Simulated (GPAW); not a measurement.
# Te K ELNES/XANES of TiTe2 (P-3m1) from DFT, part 2 of 3

Aim: the near-edge shape at the Te K edge of TiTe2 (P-3m1), and what the core hole does to it.

GPAW 26.7.0; X-ray absorption from dipole matrix elements to empty bands, plane-wave PAW revPBE.

So far. Step 2 (Ground state of the crystal): The mesh shows no gap, so the system is treated as a metal and the core electron is put at the Fermi level (neutral cell). Step 3 (Spectrum without a core hole, Te atom 1): Main maxima below 27 eV (height): 11.8 eV (1.14). A K edge sees empty p states on the absorber.

**5. Spectrum with XCH, Te atom 1**

The holes are 7.5 Å apart. In GPAW the data set carries the hole's charge, so charge=0 means a charged cell and charge=-1 a neutral one. The excited electron is kept in the cell, where it fills the lowest empty states and screens the hole. After the field has converged, empty bands are computed with the density fixed and the dipole matrix elements are summed.

xas.py reads:

```python
import numpy as np
from ase import Atoms
from ase.parallel import parprint, paropen
from gpaw import GPAW, PW, FermiDirac, Mixer, MixerDif, setup_paths
from gpaw.test import gen
setup_paths.insert(0, '.')
gen('Te', name='fch1s', xcname='revPBE', corehole=(1, 0, 1), write_xml=True)
from gpaw.mpi import world
world.barrier()

atoms = Atoms('Te8Ti4',
    cell=[[-1.8885, -3.27097795, -6.498],
     [1.8885, 3.27097795, -6.498],
     [7.554, 0, 0]],
    scaled_positions=[[0.29806667, 0.96473333, 0.83333333],
     [0.79806667, 0.46473333, 0.83333333],
     [0.29806667, 0.96473333, 0.33333333],
     [0.79806667, 0.46473333, 0.33333333],
     [0.70193333, 0.03526667, 0.16666667],
     [0.20193333, 0.53526667, 0.16666667],
     [0.70193333, 0.03526667, 0.66666667],
     [0.20193333, 0.53526667, 0.66666667],
     [0, 0, 0],
     [0.5, 0.5, 0],
     [0, 0, 0.5],
     [0.5, 0.5, 0.5]],
    pbc=True)
atoms.calc = calc = GPAW(legacy_gpaw=True, mode=PW(430), xc='revPBE', setups={0: 'fch1s'},
    kpts={'size': (3, 3, 3), 'gamma': True}, occupations=FermiDirac(0.1),
    charge=-1, mixer=Mixer(0.1, 5, 50), maxiter=150,
    convergence={'density': 0.0001}, txt='scf.txt')
energy = atoms.get_potential_energy() + calc.get_reference_energy()
ef = calc.get_fermi_level()
out = dict(energy=energy, fermi=ef, forces=atoms.get_forces().tolist())
parprint(f'all-electron energy {energy:.4f} eV, Fermi level {ef:.4f} eV')
ev = np.array([[calc.get_eigenvalues(k, s) for k in range(len(calc.get_ibz_k_points()))] for s in range(calc.get_number_of_spins())])
out['homo'], out['lumo'], out['counts'] = ev[ev < ef].max(), ev[ev > ef].min(), sorted(set((ev < ef).sum((0, 2)).tolist()))
out['filled'] = (ev[:, 0] < ef).sum(1).tolist()

from ase.units import Ha
from gpaw.xas import dipole_matrix_elements
nb = int(calc.get_number_of_electrons() / 2) + 213
top, nb = nb, nb + 8 + nb // 12
nscf = calc.fixed_density(kpts={'size': (3, 3, 3), 'gamma': True}, nbands=nb,
    convergence={'bands': top, 'eigenstates': 1e-5}, maxiter=60, txt='nscf.txt')
cell = atoms.cell.array
ops = [cell.T @ U.T @ np.linalg.inv(cell.T) for U in nscf.wfs.kd.symmetry.op_scc]
E = np.arange(-6, 34, 0.1)
fwhm = np.interp(E, [4, 25], [9.89, 9.89])
Y, X, zero, highest = 0, 0, 1e9, 1e9
for spin in range(nscf.get_number_of_spins()):
    wfs = nscf.wfs
    A = dipole_matrix_elements(wfs.setups[0])
    eps = np.zeros((wfs.kd.nibzkpts, nb))
    d = np.zeros((3, A.shape[1], wfs.kd.nibzkpts, nb), complex)
    for kpt in wfs.kpt_u:
        if kpt.s == spin and 0 in kpt.P_ani:
            eps[kpt.k] = kpt.eps_n * Ha
            d[:, :, kpt.k] = (kpt.weight * wfs.nspins / 2) ** 0.5 * np.inner(A, kpt.P_ani[0])
    world.sum(eps)
    world.sum(d)
    T = np.einsum('amkn,bmkn->abkn', d, d.conj()).real
    T = sum(np.einsum('ai,ijkn,bj->abkn', R, T, R) for R in ops) / len(ops)
    empty = eps > ef
    zero, highest = min(zero, eps[empty].min()), min(highest, eps[:, top - 1].min())
    lines = [(eps, T, empty)] if spin == 0 else lines + [(eps, T, empty)]
for eps, T, empty in lines:
    f = np.einsum('aakn->akn', T).reshape(3, -1)
    x = eps.ravel() - zero
    w = np.interp(x, E, fwhm) / 2.35482
    g = np.exp(-0.5 * ((E[:, None] - x) / w) ** 2) / (w * (2 * np.pi) ** 0.5)
    Y = Y + (f * empty.ravel()) @ g.T
    X = X + (f * ~empty.ravel()) @ g.T
out.update(E=E.round(2).tolist(), xas=Y.tolist(), xes=X.tolist(), zero=zero, valid=highest - zero, nk=len(eps), nb=nb)
for i in range(0, len(E), 10):
    parprint(f'{E[i]:7.2f}', *(f'{v:10.3e}' for v in Y[:, i]))
import json
with paropen('out.json', 'w') as f:
    json.dump(out, f)
```

On the command line:

```sh
> OMP_NUM_THREADS=1 mpirun -n 4 gpaw python xas.py
```

Numbers of over 12 decimals in the logs are rounded to 6 here.

Output:

```text
Input parameters:
  charge: -1
  convergence: {density: 0.0001}
  kpts: {gamma: True,
         size: (3, 3, 3)}
  maxiter: 150
  mixer: {backend: pulay,
          beta: 0.1,
          method: separate,
          nmaxold: 5,
          weight: 50}
  mode: {ecut: 430.0,
         name: pw}
  occupations: {fixmagmom: False,
                name: fermi-dirac,
                width: 0.1}
  setups: {0: fch1s}
  xc: revPBE

Initialize ...

[... PAW data sets ...]

Reference energy: -1539365.018558  # eV

Spin-paired calculation

[... convergence settings ...]
Symmetries present (total): 1
  [... symmetry matrices ...]

27 k-points: 3 x 3 x 3 Monkhorst-Pack grid
14 k-points in the irreducible part of the Brillouin zone
       k-points in crystal coordinates                weights
   0:     0.00000000    0.00000000    0.00000000          1/27
   1:     0.00000000    0.00000000    0.33333333          2/27
   2:     0.00000000    0.33333333   -0.33333333          2/27
   3:     0.00000000    0.33333333    0.00000000          2/27
   4:     0.00000000    0.33333333    0.33333333          2/27
   5:     0.33333333   -0.33333333   -0.33333333          2/27
   6:     0.33333333   -0.33333333    0.00000000          2/27
   7:     0.33333333   -0.33333333    0.33333333          2/27
   8:     0.33333333    0.00000000   -0.33333333          2/27
   9:     0.33333333    0.00000000    0.00000000          2/27
          ...
  13:     0.33333333    0.33333333    0.33333333          2/27

Wave functions: Plane wave expansion
  Cutoff energy: 430.000 eV
  Number of coefficients (min, max): 6487, 6526
  Pulay-stress correction: 0.000000 eV/Ang^3 (de/decut=0.000000)
  Using FFTW library
  Wavefunction extrapolation:
    Improved wavefunction reuse through dual PAW basis

Occupation numbers: Fermi-Dirac:
  width: 0.1000  # eV

Eigensolver
   Davidson(niter=2)

Densities:
  Coarse grid: 36*36*40 grid
  Fine grid: 72*72*80 grid
  Total Charge: 0.000000

Density mixing:
  Method: separate
  Backend: pulay
  Linear mixing parameter: 0.1
  old densities: 5
  Width of damping distribution: 1.1
  Damping of long wavelength oscillations: 50

[... Hamiltonian set-up ...]
Number of atoms: 12
Number of atomic orbitals: 84
Number of bands in calculation: 63
Number of valence electrons: 97
Bands to converge: occupied

... initialized

Initializing position-dependent things.

Density initialized from atomic densities
Creating initial wave functions:
  63 bands from LCAO basis set

        Ti        Ti

              Te       Te

       Te       Te
        Ti        Ti
                   Te       Te

            Te       Te

Atomic positions and initial magnetic moments

Positions:
   0 Te     7.554000    2.180652   -8.205674    ( 0.0000,  0.0000,  0.0000)
   1 Te     5.665500   -1.090326   -8.205674    ( 0.0000,  0.0000,  0.0000)
   2 Te     3.777000    2.180652   -8.205674    ( 0.0000,  0.0000,  0.0000)
   3 Te     1.888500   -1.090326   -8.205674    ( 0.0000,  0.0000,  0.0000)
   4 Te     0.000000   -2.180652   -4.790326    ( 0.0000,  0.0000,  0.0000)
   5 Te     1.888500    1.090326   -4.790326    ( 0.0000,  0.0000,  0.0000)
   6 Te     3.777000   -2.180652   -4.790326    ( 0.0000,  0.0000,  0.0000)
   7 Te     5.665500    1.090326   -4.790326    ( 0.0000,  0.0000,  0.0000)
   8 Ti     0.000000    0.000000    0.000000    ( 0.0000,  0.0000,  0.0000)
   9 Ti     0.000000    0.000000   -6.498000    ( 0.0000,  0.0000,  0.0000)
  10 Ti     3.777000    0.000000    0.000000    ( 0.0000,  0.0000,  0.0000)
  11 Ti     3.777000    0.000000   -6.498000    ( 0.0000,  0.0000,  0.0000)

Unit cell:
           periodic     x           y           z      points  spacing
  1. axis:    yes   -1.888500   -3.270978   -6.498000    36     0.1623
  2. axis:    yes    1.888500    3.270978   -6.498000    36     0.1623
  3. axis:    yes    7.554000    0.000000    0.000000    40     0.1635

  Lengths:   7.515965   7.515965   7.554000
  Angles:   75.447611 104.552389  60.335086

Effective grid spacing dv^(1/3) = 0.1837

iter:   1   -68.402143
iter:   2   -67.250441   -1.03  -1.19
iter:   3   -66.447088   -1.69  -1.26
iter:   4   -66.044512   -1.45  -1.36
iter:   5   -66.040111   -2.48  -1.56
iter:   6   -66.104888   -2.13  -1.62
iter:   7   -66.050627   -2.37  -1.84
iter:   8   -66.052715   -2.98  -2.13
iter:   9   -66.051381c  -3.64  -2.41
iter:  10   -66.050433c  -3.73  -2.54
iter:  11   -66.049861c  -3.86  -2.68
iter:  12   -66.049920c  -4.69  -2.85
iter:  13   -66.049870c  -4.63  -2.93
iter:  14   -66.049866c  -5.29  -3.24
iter:  15   -66.049821c  -5.31  -3.30
iter:  16   -66.049828c  -6.02  -3.49
iter:  17   -66.049817c  -5.62  -3.59
iter:  18   -66.049828c  -6.58  -3.89
iter:  19   -66.049818c  -7.23  -3.99
iter:  20   -66.049822c  -7.08  -4.21c
iter:  21   -66.049824c  -7.71c -4.46c

Converged after 21 iterations.

Dipole moment: (0.530990, 0.479507, -0.551028) |e|*Ang

Energy contributions relative to reference atoms: (reference = -1539365.018558)

Kinetic:       +124.603818
Potential:     -126.105019
External:        +0.000000
XC:             -65.338791
Entropy (-ST):   -0.186049
Local:           +0.883192
SIC:             +0.000000
--------------------------
Free energy:    -66.142848
Extrapolated:   -66.049824

Showing only first 2 kpts
 Kpt  Band  Eigenvalues  Occupancy
  0    46      6.53559    1.94975
  0    47      6.78774    1.51425
  0    48      7.15183    0.15117
  0    49      7.21737    0.08145

  1    46      6.46182    1.97565
  1    47      6.71835    1.72375
  1    48      6.91597    0.92748
[...]
Fermi level: 6.90144

No gap
No difference between direct/indirect transitions

Forces in eV/Ang:
  0 Te    0.00282   -0.00158   -0.36759
  1 Te    0.03379   -0.01946   -0.11420
  2 Te   -0.00198    0.04073   -0.10203
  3 Te   -0.03622   -0.01858   -0.10203
  4 Te    0.04712   -0.02726   -0.06585
  5 Te   -0.03385    0.01950    0.06013
  6 Te   -0.05132   -0.06715    0.02229
  7 Te    0.03245    0.07795    0.02229
  8 Ti    0.34241    0.18532    0.22460
  9 Ti    0.01071   -0.38920    0.22459
 10 Ti   -0.33858    0.19548    0.23249
 11 Ti   -0.00761    0.00440   -0.03527
Scalar-relativistic atomic revPBE calculation for Te (Tellurium, Z=52)
Core hole in 1s state (1s occupation: 1.0)
750 radial gridpoints.
|------------------------------------------------|
|------------------------------------------------|
[... the atom generator's iteration count ...]

Energy contributions:
-------------------------
Kinetic:    +5837.541656
XC:          -158.028698
Potential: -11297.531438
-------------------------
Total:      -5618.018480

state      eigenvalue         ekin         rmax
-----------------------------------------------
1s^1.0 : -1186.640287  1496.714590        0.018
2s^2.0 :  -185.208726   318.887215        0.100
2p^6.0 :  -168.150976   303.025548        0.080
3s^2.0 :   -37.699414    93.154505        0.288
3p^6.0 :   -31.888494    86.903247        0.280
3d^10.0:   -22.672830    79.770223        0.232
4s^2.0 :    -6.896420    26.323334        0.685
4p^6.0 :    -5.034834    22.873141        0.716
4d^10.0:    -2.208733    16.804638        0.777
5s^2.0 :    -0.951470     4.558878        1.705
5p^4.0 :    -0.563448     3.104744        1.985
-----------------------------------------------
(units: Bohr and Hartree)

Generating PAW setup
Kinetic energy of the core from tauc = 5976.618220324475
Cutoffs:
rc(s)=2.230
rc(p)=2.260
rc(d)=2.340
rc(vbar)=2.160
rc(comp)=2.160
rc(nct)=2.340

Kinetic energy of the core states: 5816.004922
Charge: 1.0
Core electrons: 45.0
Valence electrons: 6.0
Pseudo-core charge: 1.292559
Shape function alpha=2.143
Pseudo-electron charge 8.204307
state    eigenvalue         norm
--------------------------------
5s(2) :    -0.951470     1.325083
*s    :     0.048530
5p(4) :    -0.563448     1.065395
*p    :     0.436552
*d    :     0.000000
--------------------------------

Diagonalizing with gridspacing h=0.050

state   all-electron     PAW
-------------------------------
5s:      -0.951470    -0.956491
5p:      -0.563448    -0.566095
*d:                   -0.148199
*f:                   -0.026196
-------------------------------
all-electron energy -1539431.0684 eV, Fermi level 6.9014 eV
[...]
31.00  1.321e-08  1.321e-08  1.266e-08
  32.00  1.277e-08  1.277e-08  1.227e-08
  33.00  1.213e-08  1.213e-08  1.175e-08
```

The job ended after 5 min (4 MPI ranks of Arm Neoverse V2, shared host; peak memory 0.56 GiB).

The Te K spectrum, Te atom 1, excited-electron core hole (neutral cell) (energy from the lowest empty level; intensity scaled to a mean of 1 over the first 20 eV; polarised curves are means over the symmetry-equivalent atoms):

| E (eV) | isotropic | ε ⊥ c | ε ∥ c |
| --- | --- | --- | --- |
| -2.0 | 0.35 | 0.37 | 0.31 |
| -1.5 | 0.39 | 0.41 | 0.35 |
| -1.0 | 0.44 | 0.46 | 0.40 |
| -0.5 | 0.49 | 0.50 | 0.45 |
| 0.0 | 0.53 | 0.55 | 0.50 |
| 0.5 | 0.58 | 0.60 | 0.55 |
| 1.0 | 0.63 | 0.64 | 0.60 |
| 1.5 | 0.67 | 0.68 | 0.65 |
| 2.0 | 0.71 | 0.72 | 0.70 |
| 2.5 | 0.76 | 0.76 | 0.74 |
| 3.0 | 0.80 | 0.80 | 0.79 |
| 3.5 | 0.83 | 0.83 | 0.83 |
| 4.0 | 0.87 | 0.87 | 0.88 |
| 4.5 | 0.90 | 0.90 | 0.92 |
| 5.0 | 0.94 | 0.93 | 0.95 |
| 5.5 | 0.97 | 0.96 | 0.98 |
| 6.0 | 0.99 | 0.98 | 1.02 |
| 6.5 | 1.02 | 1.01 | 1.04 |
| 7.0 | 1.05 | 1.04 | 1.07 |
| 7.5 | 1.07 | 1.06 | 1.09 |
| 8.0 | 1.09 | 1.09 | 1.11 |
| 8.5 | 1.11 | 1.11 | 1.12 |
| 9.0 | 1.13 | 1.12 | 1.14 |
| 9.5 | 1.14 | 1.14 | 1.14 |
| 10.0 | 1.15 | 1.15 | 1.15 |
| 10.5 | 1.16 | 1.16 | 1.15 |
| 11.0 | 1.16 | 1.17 | 1.15 |
| 11.5 | 1.16 | 1.17 | 1.15 |
| 12.0 | 1.16 | 1.17 | 1.14 |
| 12.5 | 1.16 | 1.17 | 1.14 |
| 13.0 | 1.15 | 1.16 | 1.13 |
| 13.5 | 1.14 | 1.15 | 1.11 |
| 14.0 | 1.12 | 1.13 | 1.10 |
| 14.5 | 1.11 | 1.12 | 1.09 |
| 15.0 | 1.09 | 1.10 | 1.07 |
| 15.5 | 1.08 | 1.09 | 1.06 |
| 16.0 | 1.06 | 1.07 | 1.05 |
| 16.5 | 1.05 | 1.06 | 1.04 |
| 17.0 | 1.04 | 1.04 | 1.03 |
| 17.5 | 1.03 | 1.03 | 1.02 |
| 18.0 | 1.02 | 1.02 | 1.02 |
| 18.5 | 1.01 | 1.01 | 1.02 |
| 19.0 | 1.01 | 1.01 | 1.02 |
| 19.5 | 1.01 | 1.00 | 1.02 |
| 20.0 | 1.01 | 1.00 | 1.03 |
| 20.5 | 1.02 | 1.00 | 1.04 |
| 21.0 | 1.02 | 1.01 | 1.06 |
| 21.5 | 1.03 | 1.01 | 1.07 |
| 22.0 | 1.04 | 1.02 | 1.08 |
| 22.5 | 1.05 | 1.03 | 1.10 |
| 23.0 | 1.07 | 1.05 | 1.11 |
| 23.5 | 1.08 | 1.06 | 1.13 |
| 24.0 | 1.10 | 1.07 | 1.14 |
| 24.5 | 1.11 | 1.09 | 1.15 |
| 25.0 | 1.13 | 1.11 | 1.16 |
| 25.5 | 1.14 | 1.12 | 1.17 |
| 26.0 | 1.15 | 1.14 | 1.18 |
| 26.5 | 1.17 | 1.16 | 1.18 |
| 27.0 | 1.18 | 1.17 | 1.19 |
| 27.5 | 1.19 | 1.18 | 1.19 |
| 28.0 | 1.19 | 1.19 | 1.19 |
| 28.5 | 1.19 | 1.20 | 1.18 |
| 29.0 | 1.20 | 1.21 | 1.18 |
| 29.5 | 1.19 | 1.21 | 1.17 |
| 30.0 | 1.19 | 1.20 | 1.16 |
| 30.5 | 1.18 | 1.19 | 1.15 |
| 31.0 | 1.16 | 1.18 | 1.13 |
| 31.5 | 1.15 | 1.16 | 1.12 |
| 32.0 | 1.13 | 1.14 | 1.10 |

Main maxima below 27 eV (height): 11.4 eV (1.16). 

**6. Cell without a hole, the energy reference**

The cell and mesh change for the next run, so it gets a reference energy of its own.

scf.py reads:

```python
import numpy as np
from ase import Atoms
from ase.parallel import parprint, paropen
from gpaw import GPAW, PW, FermiDirac, Mixer, MixerDif, setup_paths
from gpaw.test import gen
setup_paths.insert(0, '.')
gen('Te', name='nch1s', xcname='revPBE', corehole=(1, 0, 0), write_xml=True)
from gpaw.mpi import world
world.barrier()

atoms = Atoms('Te2Ti',
    cell=[[3.777, 0, 0],
     [-1.8885, 3.27097795, 0],
     [0, 0, 6.498]],
    scaled_positions=[[0.33333333, 0.66666667, 0.7372],
     [0.66666667, 0.33333333, 0.2628],
     [0, 0, 0]],
    pbc=True)
atoms.calc = calc = GPAW(legacy_gpaw=True, mode=PW(430), xc='revPBE', setups={0: 'nch1s'},
    kpts={'size': (6, 6, 3), 'gamma': True}, occupations=FermiDirac(0.1),
    charge=0, mixer=Mixer(0.1, 5, 50), maxiter=150,
    convergence={'density': 0.0001}, txt='scf.txt')
energy = atoms.get_potential_energy() + calc.get_reference_energy()
ef = calc.get_fermi_level()
out = dict(energy=energy, fermi=ef, forces=atoms.get_forces().tolist())
parprint(f'all-electron energy {energy:.4f} eV, Fermi level {ef:.4f} eV')
ev = np.array([[calc.get_eigenvalues(k, s) for k in range(len(calc.get_ibz_k_points()))] for s in range(calc.get_number_of_spins())])
out['homo'], out['lumo'], out['counts'] = ev[ev < ef].max(), ev[ev > ef].min(), sorted(set((ev < ef).sum((0, 2)).tolist()))
out['filled'] = (ev[:, 0] < ef).sum(1).tolist()
import json
with paropen('out.json', 'w') as f:
    json.dump(out, f)
```

On the command line:

```sh
> OMP_NUM_THREADS=1 mpirun -n 4 gpaw python scf.py
```

Output:

```text
Input parameters:
  convergence: {density: 0.0001}
  kpts: {gamma: True,
         size: (6, 6, 3)}
  maxiter: 150
  mixer: {backend: pulay,
          beta: 0.1,
          method: separate,
          nmaxold: 5,
          weight: 50}
  mode: {ecut: 430.0,
         name: pw}
  occupations: {fixmagmom: False,
                name: fermi-dirac,
                width: 0.1}
  setups: {0: nch1s}
  xc: revPBE

Initialize ...

[...]
5s(2) :    -0.552226     1.247758
*s    :     0.447774
5p(4) :    -0.217283     1.042407
*p    :     0.782717
*d    :     0.000000
--------------------------------

Diagonalizing with gridspacing h=0.050

state   all-electron     PAW
-------------------------------
5s:      -0.552226    -0.555250
5p:      -0.217283    -0.218470
*d:                    0.029953
*f:                    0.068212
-------------------------------
all-electron energy -392836.2028 eV, Fermi level 6.7324 eV
[key lines of the parts left out:]
Converged after 14 iterations.
Dipole moment: (-0.000000, 0.000000, 0.000000) |e|*Ang
Free energy:    -14.163190
Fermi level: 6.73244
```

It took 5.1 s on 4 MPI ranks; peak memory 0.18 GiB; 20 s of CPU time.

(Continued in part 3 of 3.)

[Banner, clock and machine lines of the logs are left out without a mark of their own.]

[Logs are printed without paths, hosts, clocks, repeated set-up lines and the standing remarks that a program may print on its own settings, such as how far it seeks lower states.]

[Hosts, paths, dates, database ids (printed as entryN), source tags and the programs' standing remarks are cut or masked in the printed files.]

[Lists of maxima count a maximum above −3 eV only where it reaches 4 % of the highest in the window and stands out from its surroundings by 2 % of it (1.5 % where it reaches 55 %); shoulders and weaker maxima are passed over, and of the rest the first, up to two pre-edge ones and the few strongest are named.]
